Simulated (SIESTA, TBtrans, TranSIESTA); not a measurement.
# Green-function transport: 7 atomic layers of Si(001) between CoSi2(001) leads (relaxed at zero bias, lead layers held), part 3 of 4

A study of how the conductance of 7 atomic layers of Si(001) between CoSi2(001) leads (relaxed at zero bias, lead layers held) changes with the level of theory. The current runs along the third cell vector; the first and last atoms are layers of the leads.

SIESTA 5.4.2, TranSIESTA 5.4.2 and TBtrans 5.4.2; PBE, numerical atomic orbitals (DZP), PseudoDojo norm-conserving files converted to PSML; other levels are named step by step (the session's first sound run).

So far. Step 3 (The electrode): SIESTA lists orbital radii in bohr. The longest on the lead's atoms, 6.84 bohr, is 3.62 Å, so two such orbitals overlap up to 7.24 Å; the nearest atoms of layers two apart are 12.30 Å apart. The projectors of the pseudopotentials let the Hamiltonian reach a little farther than the overlap. Step 4 (The junction at zero bias): The open region is not held to a fixed charge; it ends 0.0057 electron under neutrality, which is small.

## Step 5: Transmission at zero bias

This step: PBE, numerical atomic orbitals (DZP), PseudoDojo norm-conserving files converted to PSML; open system by non-equilibrium Green functions (TBtrans 5.4.2).

With the Hamiltonian fixed, the transmission follows on an energy grid along the real axis; no further self-consistency is needed.

File TBT.fdf:

```
TS.Voltage 0 eV
%block TBT.k
  14 0 0 0.0
  0 14 0 0.0
  0 0 1 0.0
%endblock TBT.k
%block TBT.Contour.line
  from -0.62 eV to 0.62 eV
  delta 0.04 eV
  method mid-rule
%endblock TBT.Contour.line
TBT.T.Bulk true
TBT.DOS.Gf true
TBT.T.Eig 0
TBT.Elecs.Eta 0.0001 eV
%include DEV.fdf
```

Started as:

```
OMP_NUM_THREADS=1 mpirun -n 4 tbtrans TBT.fdf > dzp.tbt0.out
```

Output:

```text
[set-up: chosen lines alone; mixer, timer, moment and ruler lines and repeats of a warning are left out throughout]
                           *  WELCOME TO TBtrans  *
reinit: Reading from file TBT.fdf
reinit: System Label: DEV
tbt: Number of transport k-points = 100
tbt: Electronic temperature (reference)             =  300.0000 K
tbt: No applied bias
tbt:           >> Electrodes <<
tbt: >> Left
tbt:   Chemical shift                               =    0.000000 eV
tbt:   Electronic temperature                       =  300.000000 K
tbt:   Electrode self-energy imaginary Eta          =  0.1000E-03 eV
tbt: >> Right
tbt:   Chemical shift                               =    0.000000 eV
tbt:   Electronic temperature                       =  300.000000 K
tbt:   Electrode self-energy imaginary Eta          =  0.1000E-03 eV
ts:              >> TBtrans contour <<
 Left principal cell is perfect!
 Right principal cell is perfect!
Region (21): [A]-device
  [ 13 -- 33 ]
  [ 1 -- 12 ]
  [ 13 -- 19 ]
  [ 34 -- 45 ]
  [ 26 -- 33 ]
Region (4): [TRI] device region
tbt: [memory] sum of electrode and sparse: 27.146 MB
tbt: Estimated file size of DEV.TBT.nc: 7.816 MB
[...]
Currents (ensure entire Fermi function window):
Left -> Right, V [V] / I [A]:  0.00000     V /  0.00000     A
Left -> Right, V [V] / P [W]:  0.00000     V /  0.00000     W
```

It took 6.1 min on 4 MPI ranks of Arm Neoverse V2, shared host; peak memory 0.3 GiB.

Numbers from this step:

```yaml
transmission_at_the_fermi_level: 0.1041
open_channels_of_the_lead: 1.545
conductance: 0.1063 G₀
conductance_per_area: 5.65e13 S/m²
```

One spin. Table of transmission by energy, zero at the Fermi level:

```
energy (eV)  transmission
     -0.600         0.150
     -0.560         0.157
     -0.520         0.147
     -0.480         0.153
     -0.440         0.143
     -0.400         0.116
     -0.360         0.104
     -0.320        0.0961
     -0.280        0.0956
     -0.240        0.0978
     -0.200        0.0984
     -0.160        0.0985
     -0.120         0.102
     -0.080         0.112
     -0.040         0.107
      0.000         0.104
      0.040         0.109
      0.080         0.112
      0.120        0.0753
      0.160        0.0650
      0.200        0.0631
      0.240        0.0640
      0.280        0.0884
      0.320        0.0687
      0.360        0.0868
      0.400        0.0991
      0.440        0.0765
      0.480        0.0599
      0.520        0.0735
      0.560        0.0549
      0.600        0.0464
```

At the mean Fermi level; k in fractions of b1, b2. Transmission by k, the first 40 of 100 rows:

| k1 | k2 | weight | t |
| --- | --- | --- | --- |
| -0.4286 | 0 | 0.0102 | 5.23e-6 |
| -0.3571 | 0 | 0.0102 | 0.1913 |
| -0.2857 | 0 | 0.0102 | 0.602 |
| -0.2143 | 0 | 0.0102 | 0.175 |
| -0.1429 | 0 | 0.0102 | 0.2541 |
| -0.07143 | 0 | 0.0102 | 0.3257 |
| 0 | 0 | 0.005102 | 0.3592 |
| 0.5 | 0 | 0.005102 | 1.78e-5 |
| -0.4286 | 0.07143 | 0.0102 | 0.0103 |
| -0.3571 | 0.07143 | 0.0102 | 0.01891 |
| -0.2857 | 0.07143 | 0.0102 | 0.03743 |
| -0.2143 | 0.07143 | 0.0102 | 0.2448 |
| -0.1429 | 0.07143 | 0.0102 | 0.2528 |
| -0.07143 | 0.07143 | 0.0102 | 0.3192 |
| 0 | 0.07143 | 0.0102 | 0.3268 |
| 0.07143 | 0.07143 | 0.0102 | 0.3192 |
| 0.1429 | 0.07143 | 0.0102 | 0.2528 |
| 0.2143 | 0.07143 | 0.0102 | 0.2448 |
| 0.2857 | 0.07143 | 0.0102 | 0.03743 |
| 0.3571 | 0.07143 | 0.0102 | 0.01891 |
| 0.4286 | 0.07143 | 0.0102 | 0.0103 |
| 0.5 | 0.07143 | 0.0102 | 3.64e-4 |
| -0.4286 | 0.1429 | 0.0102 | 0.08977 |
| -0.3571 | 0.1429 | 0.0102 | 0.02967 |
| -0.2857 | 0.1429 | 0.0102 | 0.0346 |
| -0.2143 | 0.1429 | 0.0102 | 0.1789 |
| -0.1429 | 0.1429 | 0.0102 | 0.3227 |
| -0.07143 | 0.1429 | 0.0102 | 0.2429 |
| 0 | 0.1429 | 0.0102 | 0.2434 |
| 0.07143 | 0.1429 | 0.0102 | 0.2429 |
| 0.1429 | 0.1429 | 0.0102 | 0.3227 |
| 0.2143 | 0.1429 | 0.0102 | 0.1789 |
| 0.2857 | 0.1429 | 0.0102 | 0.0346 |
| 0.3571 | 0.1429 | 0.0102 | 0.02967 |
| 0.4286 | 0.1429 | 0.0102 | 0.08977 |
| 0.5 | 0.1429 | 0.0102 | 1.51e-10 |
| -0.4286 | 0.2143 | 0.0102 | 6.23e-11 |
| -0.3571 | 0.2143 | 0.0102 | 0.002971 |
| -0.2857 | 0.2143 | 0.0102 | 0.1882 |
| -0.2143 | 0.2143 | 0.0102 | 0.1304 |

Mulliken DOS an atom, one spin over height of the atomic layer and energy from the Fermi level.

Values in states/eV, 22 rows by 16 columns, each cell a mean:
```
0.113 0.056 0.099 0.134 0.114 0.046 0.025 0.025 0.025 0.042 0.088 0.097 0.091 0.053 0.108 0.055
0.137 0.057 0.116 0.087 0.096 0.085 0.074 0.075 0.074 0.087 0.095 0.084 0.112 0.057 0.133 0.066
0.145 0.060 0.120 0.086 0.089 0.062 0.043 0.042 0.043 0.063 0.092 0.091 0.119 0.062 0.144 0.068
0.159 0.065 0.131 0.100 0.099 0.069 0.044 0.035 0.045 0.069 0.112 0.117 0.130 0.066 0.158 0.070
0.162 0.063 0.124 0.095 0.098 0.060 0.038 0.029 0.039 0.065 0.103 0.102 0.128 0.067 0.164 0.072
0.181 0.069 0.146 0.141 0.140 0.082 0.039 0.029 0.039 0.094 0.157 0.157 0.147 0.071 0.177 0.074
0.186 0.070 0.152 0.158 0.158 0.100 0.042 0.031 0.043 0.114 0.178 0.178 0.156 0.074 0.186 0.077
0.181 0.062 0.122 0.101 0.107 0.062 0.031 0.024 0.031 0.061 0.108 0.101 0.119 0.064 0.180 0.074
0.208 0.067 0.140 0.099 0.103 0.064 0.034 0.026 0.033 0.061 0.100 0.095 0.131 0.067 0.201 0.081
0.243 0.080 0.212 0.142 0.136 0.108 0.053 0.044 0.052 0.098 0.129 0.132 0.195 0.079 0.235 0.091
0.254 0.079 0.178 0.124 0.128 0.087 0.045 0.037 0.046 0.090 0.132 0.128 0.177 0.080 0.243 0.100
0.261 0.080 0.184 0.139 0.139 0.088 0.044 0.035 0.044 0.088 0.138 0.138 0.180 0.081 0.258 0.101
0.270 0.083 0.193 0.138 0.134 0.091 0.045 0.036 0.046 0.094 0.135 0.141 0.193 0.084 0.270 0.102
0.283 0.085 0.196 0.116 0.118 0.087 0.044 0.037 0.046 0.094 0.122 0.121 0.204 0.088 0.289 0.105
0.301 0.087 0.202 0.108 0.111 0.081 0.041 0.035 0.042 0.080 0.111 0.108 0.197 0.088 0.299 0.110
0.330 0.094 0.217 0.107 0.109 0.082 0.041 0.035 0.040 0.070 0.101 0.097 0.191 0.091 0.315 0.117
0.367 0.101 0.202 0.092 0.097 0.067 0.036 0.033 0.036 0.064 0.094 0.090 0.190 0.097 0.349 0.128
0.462 0.118 0.236 0.101 0.104 0.082 0.043 0.038 0.042 0.076 0.098 0.095 0.216 0.112 0.423 0.148
0.521 0.131 0.303 0.121 0.122 0.110 0.059 0.049 0.056 0.102 0.115 0.113 0.276 0.126 0.483 0.156
0.599 0.143 0.357 0.139 0.139 0.139 0.077 0.064 0.079 0.157 0.148 0.150 0.372 0.141 0.558 0.170
0.720 0.149 0.342 0.132 0.133 0.121 0.074 0.064 0.069 0.112 0.125 0.122 0.319 0.141 0.632 0.173
0.748 0.145 0.327 0.121 0.125 0.108 0.068 0.063 0.072 0.113 0.127 0.123 0.310 0.135 0.633 0.162
```
Columns: height of the atomic layer (Å) from 11.5 to 32.2 (not evenly spaced); rows upwards: energy from the Fermi level (eV) from -0.6 to 0.6.

One spin. The open channels of the lead by energy, zero at the Fermi level:

| energy (eV) | open channels of the lead |
| --- | --- |
| -0.600 | 2.08 |
| -0.560 | 2.28 |
| -0.520 | 2.24 |
| -0.480 | 2.24 |
| -0.440 | 2.09 |
| -0.400 | 1.95 |
| -0.360 | 1.99 |
| -0.320 | 1.89 |
| -0.280 | 1.77 |
| -0.240 | 1.69 |
| -0.200 | 1.65 |
| -0.160 | 1.61 |
| -0.120 | 1.51 |
| -0.080 | 1.50 |
| -0.040 | 1.54 |
| 0.000 | 1.54 |
| 0.040 | 1.54 |
| 0.080 | 1.54 |
| 0.120 | 1.48 |
| 0.160 | 1.36 |
| 0.200 | 1.28 |
| 0.240 | 1.24 |
| 0.280 | 1.28 |
| 0.320 | 1.18 |
| 0.360 | 1.18 |
| 0.400 | 1.14 |
| 0.440 | 1.16 |
| 0.480 | 1.16 |
| 0.520 | 1.10 |
| 0.560 | 1.08 |
| 0.600 | 0.913 |

One spin; device region. Density of states, device against energy, zero at the Fermi level; read off at these points:

```
energy (eV)  density of states, device (states/eV)
     -0.600                                   3.90
     -0.560                                   4.47
     -0.520                                   3.91
     -0.480                                   4.31
     -0.440                                   3.79
     -0.400                                   3.13
     -0.360                                   2.93
     -0.320                                   2.59
     -0.280                                   2.47
     -0.240                                   2.59
     -0.200                                   2.45
     -0.160                                   2.68
     -0.120                                   2.42
     -0.080                                   2.66
     -0.040                                   2.60
      0.000                                   2.43
      0.040                                   2.44
      0.080                                   2.74
      0.120                                   2.02
      0.160                                   1.82
      0.200                                   1.81
      0.240                                   2.02
      0.280                                   3.16
      0.320                                   1.83
      0.360                                   1.78
      0.400                                   1.89
      0.440                                   1.89
      0.480                                   1.60
      0.520                                   2.00
      0.560                                   1.49
      0.600                                   1.60
```

The conductance is 0.106 G0. By hand: With G0 = 2e²/h = 77.48 µS, G = 0.106 × 77.48 µS = 8.23 µS, a resistance of 121 kΩ a cell. Per area that is a resistance of 0.0177 Ω µm², or 16.5 fΩ m² once the contact resistance of the lead's 1.539 channels (thermal mean) is taken off.

## Step 6: The junction at zero bias, case periodic cell

This step: PBE, numerical atomic orbitals (DZP), PseudoDojo norm-conserving files converted to PSML; periodic run of the junction (SIESTA 5.4.2).

Changed here: periodic cell. A periodic run needs no contour and no self-energies in its cycle; at zero bias it agrees with the open one where the leads screen well.

File DEV.fdf:

```
SystemLabel DEV
NumberOfAtoms 45
NumberOfSpecies 2
%block ChemicalSpeciesLabel
  1 27 Co
  2 14 Si
%endblock ChemicalSpeciesLabel
LatticeConstant 1.0 Ang
%block LatticeVectors
  3.818377 0.000000 0.000000
  0.000000 3.818377 0.000000
  0.000000 0.000000 43.599500
%endblock LatticeVectors
AtomicCoordinatesFormat Ang
%block AtomicCoordinatesAndAtomicSpecies
  0.000000 0.000000 0.675000 1
  1.909188 0.000000 2.025000 2
  0.000000 1.909188 2.025000 2
  1.909188 1.909188 3.375000 1
  1.909188 0.000000 4.725000 2
  0.000000 1.909188 4.725000 2
  0.000000 0.000000 6.075000 1
  1.909188 0.000000 7.425000 2
  0.000000 1.909188 7.425000 2
  1.909188 1.909188 8.775000 1
  1.909188 0.000000 10.125000 2
  0.000000 1.909188 10.125000 2
  -0.000000 -0.000000 11.466255 1
  1.909188 -0.000000 12.738417 2
  0.000000 1.909188 12.767582 2
  1.909188 1.909188 14.146469 1
  1.909188 -0.000000 15.276255 2
  -0.000000 1.909188 15.506170 2
  -0.000000 -0.000001 17.033462 2
  1.909188 -0.000000 18.435185 2
  1.909188 1.909188 19.781462 2
  -0.000000 1.909188 21.123594 2
  -0.000000 -0.000001 22.466181 2
  1.909188 -0.000000 23.813214 2
  1.909188 1.909188 25.216988 2
  1.909188 0.000000 26.980542 2
  -0.000000 1.909189 26.745531 2
  -0.000000 -0.000000 28.109145 1
  1.909188 0.000000 29.526399 2
  -0.000000 1.909189 29.495550 2
  1.909189 1.909189 30.804067 1
  1.909188 -0.000000 32.172316 2
  -0.000000 1.909188 32.154388 2
  0.000000 0.000000 33.474500 1
  1.909188 0.000000 34.824500 2
  0.000000 1.909188 34.824500 2
  1.909188 1.909188 36.174500 1
  1.909188 0.000000 37.524500 2
  0.000000 1.909188 37.524500 2
  0.000000 0.000000 38.874500 1
  1.909188 0.000000 40.224500 2
  0.000000 1.909188 40.224500 2
  1.909188 1.909188 41.574500 1
  1.909188 0.000000 42.924500 2
  0.000000 1.909188 42.924500 2
%endblock AtomicCoordinatesAndAtomicSpecies
XC.Functional GGA
XC.Authors PBE
PAO.BasisSize DZP
PAO.EnergyShift 0.01 Ry
PAO.SplitNorm 0.15
Mesh.Cutoff 300 Ry
ElectronicTemperature 300 K
Spin non-polarized
MaxSCFIterations 200
SCF.MustConverge true
SCF.DM.Tolerance 0.0001
SCF.H.Tolerance 0.001 eV
SCF.Mixer.Method Pulay
SCF.Mixer.Weight 0.05
SCF.Mixer.History 10
WriteMullikenPop 1
%block kgrid.MonkhorstPack
  8 0 0 0.0
  0 8 0 0.0
  0 0 2 0.0
%endblock kgrid.MonkhorstPack
%block TS.Elecs
  Left
  Right
%endblock TS.Elecs
%block TS.Elec.Left
  HS ELEC.TSHS
  DM-init bulk
  chemical-potential Left
  semi-inf-direction -A3
  electrode-position 1
  bulk true
  Eta 0.0001 eV
  Out-of-core true
  tbt.Out-of-core false
%endblock TS.Elec.Left
%block TS.Elec.Right
  HS ELEC.TSHS
  DM-init bulk
  chemical-potential Right
  semi-inf-direction +A3
  electrode-position end -1
  bulk true
  Eta 0.0001 eV
  Out-of-core true
  tbt.Out-of-core false
%endblock TS.Elec.Right
%block TS.ChemPots
  Left
  Right
%endblock TS.ChemPots
%block TS.ChemPot.Left
  mu V/2
  contour.eq
    begin
      C-Left
      T-Left
    end
%endblock TS.ChemPot.Left
%block TS.Contour.C-Left
  part circle
  from -120.0 eV + V/2 to -10 kT + V/2
  points 40
  method g-legendre
%endblock TS.Contour.C-Left
%block TS.Contour.T-Left
  part tail
  from prev to inf
  points 10
  method g-fermi
%endblock TS.Contour.T-Left
%block TS.ChemPot.Right
  mu -V/2
  contour.eq
    begin
      C-Right
      T-Right
    end
%endblock TS.ChemPot.Right
%block TS.Contour.C-Right
  part circle
  from -120.0 eV - V/2 to -10 kT - V/2
  points 40
  method g-legendre
%endblock TS.Contour.C-Right
%block TS.Contour.T-Right
  part tail
  from prev to inf
  points 10
  method g-fermi
%endblock TS.Contour.T-Right
TS.Elecs.Neglect.Principal true
TS.Contours.Eq.Pole 2.5 eV
%block TS.Contours.nEq
  neq
%endblock TS.Contours.nEq
%block TS.Contour.nEq.neq
  part line
  from -|V|/2 - 5 kT to |V|/2 + 5 kT
  delta 0.02 eV
  method mid-rule
%endblock TS.Contour.nEq.neq
Diag.ParallelOverK true
SaveElectrostaticPotential true
DM.UseSaveDM true
SolutionMethod diagon
TS.HS.Save true
```

Started as:

```
OMP_NUM_THREADS=1 mpirun -n 4 siesta DEV.fdf > periodic.scf0.out
```

Output:

```text
[...]
initatomlists: Number of atoms, orbitals, and projectors:     45   657   810
siesta: k-grid: Number of k-points = 77
Attempting to read DM from file... Failed...
InitMesh: MESH = 40 x 40 x 480 = 768000
[...]
iscf     Eharris(eV)        E_KS(eV)     FreeEng(eV)     dDmax    Ef(eV) dHmax(eV)
[...]
scf:   27   -53768.983779   -53768.983780   -53769.018246  0.000113 -4.576028  0.001588
   scf:   28   -53768.983778   -53768.983779   -53769.018247  0.000017 -4.576001  0.001415
   scf:   29   -53768.983778   -53768.983778   -53769.018247  0.000015 -4.575987  0.001195
   scf:   30   -53768.983771   -53768.983775   -53769.018248  0.000086 -4.575933  0.000893
[...]
SCF Convergence by DM+H criterion
max |DM_out - DM_in|         :     0.0000860535
max |H_out - H_in|      (eV) :     0.0008931384
SCF cycle converged after 30 iterations
siesta:         Total =  -53768.983775
siesta:         Fermi =      -4.575933
Job completed
```

Elapsed: 14 min, on 4 MPI ranks; peak memory 1.8 GiB.

Counted from each run's Fermi level, the end layer's on-site energies lie 0.019 eV from those of the bulk electrode, a small step on average.

## Step 7: Transmission at zero bias, case periodic cell

This step: PBE, numerical atomic orbitals (DZP), PseudoDojo norm-conserving files converted to PSML; Hamiltonian of the periodic cell between leads' self-energies (TBtrans 5.4.2).

TBT.fdf: that of step 5 with these lines changed.

```diff
@@ -1,2 +1,3 @@
 TS.Voltage 0 eV
+TBT.HS DEV.TSHS
 %block TBT.k
```

Started as:

```
OMP_NUM_THREADS=1 mpirun -n 4 tbtrans TBT.fdf > periodic.tbt0.out
```

Output:

```text
[set-up: chosen lines alone; mixer, timer, moment and ruler lines and repeats of a warning are left out throughout]
                           *  WELCOME TO TBtrans  *
reinit: Reading from file TBT.fdf
reinit: System Label: DEV
tbt: Number of transport k-points = 100
tbt: Electronic temperature (reference)             =  300.0000 K
tbt: No applied bias
tbt:           >> Electrodes <<
tbt: >> Left
tbt:   Chemical shift                               =    0.000000 eV
tbt:   Electronic temperature                       =  300.000000 K
[...]
tbt:   Electronic temperature                       =  300.000000 K
tbt:   Electrode self-energy imaginary Eta          =  0.1000E-03 eV
ts:              >> TBtrans contour <<
 Left principal cell is perfect!
 Right principal cell is perfect!
Region (21): [A]-device
  [ 13 -- 33 ]
  [ 1 -- 12 ]
  [ 13 -- 19 ]
  [ 34 -- 45 ]
  [ 26 -- 33 ]
Region (4): [TRI] device region
tbt: [memory] sum of electrode and sparse: 27.146 MB
tbt: Estimated file size of DEV.TBT.nc: 7.816 MB
[...]
Currents (ensure entire Fermi function window):
Left -> Right, V [V] / I [A]:  0.00000     V /  0.00000     A
Left -> Right, V [V] / P [W]:  0.00000     V /  0.00000     W
```

Run time: 6.1 min. Hardware: 4 MPI ranks; peak memory 0.3 GiB.

One spin. The transmission by energy, zero at the Fermi level:

```csv
energy (eV),transmission
-0.600,0.145
-0.560,0.158
-0.480,0.147
-0.440,0.142
-0.360,0.101
-0.320,0.0961
-0.240,0.0948
-0.200,0.0937
-0.160,0.0946
-0.080,0.114
-0.040,0.110
0.000,0.108
0.040,0.111
0.080,0.111
0.160,0.0637
0.200,0.0620
0.240,0.0627
0.280,0.0969
0.320,0.0729
0.360,0.0923
0.400,0.0971
0.440,0.0716
0.480,0.0560
0.560,0.0566
0.600,0.0474
```

The conductance is 0.109 G0, 2.5 % over that of the case PBE, DZP. Per area that is a resistance of 0.0173 Ω µm², or 16.1 fΩ m² once the contact resistance of the lead's 1.539 channels (thermal mean) is taken off.

## Step 8: Self-consistent junction, 0 V, case basis SZP, periodic cell

This step: PBE, numerical atomic orbitals (SZP), PseudoDojo norm-conserving files converted to PSML; periodic run of the junction (SIESTA 5.4.2).

Changed here: basis SZP, periodic cell. A smaller basis is cheaper as a rule and a larger one more complete; the conductance shows what that is worth. The electrode was run again at this level first.

DEV.fdf: that of step 6 with these lines changed.

```diff
@@ -63,3 +63,3 @@
 XC.Authors PBE
-PAO.BasisSize DZP
+PAO.BasisSize SZP
 PAO.EnergyShift 0.01 Ry
```

Started as:

```
OMP_NUM_THREADS=1 mpirun -n 4 siesta DEV.fdf > szp.scf0.out
```

Output:

```text
[...]
initatomlists: Number of atoms, orbitals, and projectors:     45   453   810
siesta: k-grid: Number of k-points = 77
Attempting to read DM from file... Failed...
InitMesh: MESH = 40 x 40 x 480 = 768000
[...]
iscf     Eharris(eV)        E_KS(eV)     FreeEng(eV)     dDmax    Ef(eV) dHmax(eV)
[...]
scf:   25   -53756.541764   -53756.541767   -53756.576542  0.000051 -4.564805  0.002952
   scf:   26   -53756.541763   -53756.541765   -53756.576543  0.000054 -4.564847  0.002784
   scf:   27   -53756.541769   -53756.541767   -53756.576545  0.000055 -4.564832  0.001212
   scf:   28   -53756.541767   -53756.541767   -53756.576546  0.000030 -4.564822  0.000842
[...]
SCF Convergence by DM+H criterion
max |DM_out - DM_in|         :     0.0000296855
max |H_out - H_in|      (eV) :     0.0008417115
SCF cycle converged after 28 iterations
siesta:         Total =  -53756.541767
siesta:         Fermi =      -4.564822
Job completed
```

Elapsed: 4.6 min, on 4 MPI ranks; peak memory 1.5 GiB.

Counted from each run's Fermi level, the end layer's on-site energies lie 0.018 eV from those of the bulk electrode, a small step on average. The largest force on an atom between the electrode layers is 0.44 eV/Å.

[end of part 3 of 4]

[Logs are printed without paths, hosts, clocks, repeated set-up lines and the standing remarks that a program may print on its own settings, such as how far it seeks lower states.]

[Hosts, paths, dates, database ids (printed as entryN), source tags and the programs' standing remarks are cut or masked in the printed files.]

[The hand estimate by Mott's formula is printed only where it lies within 25 % of the full integral.]
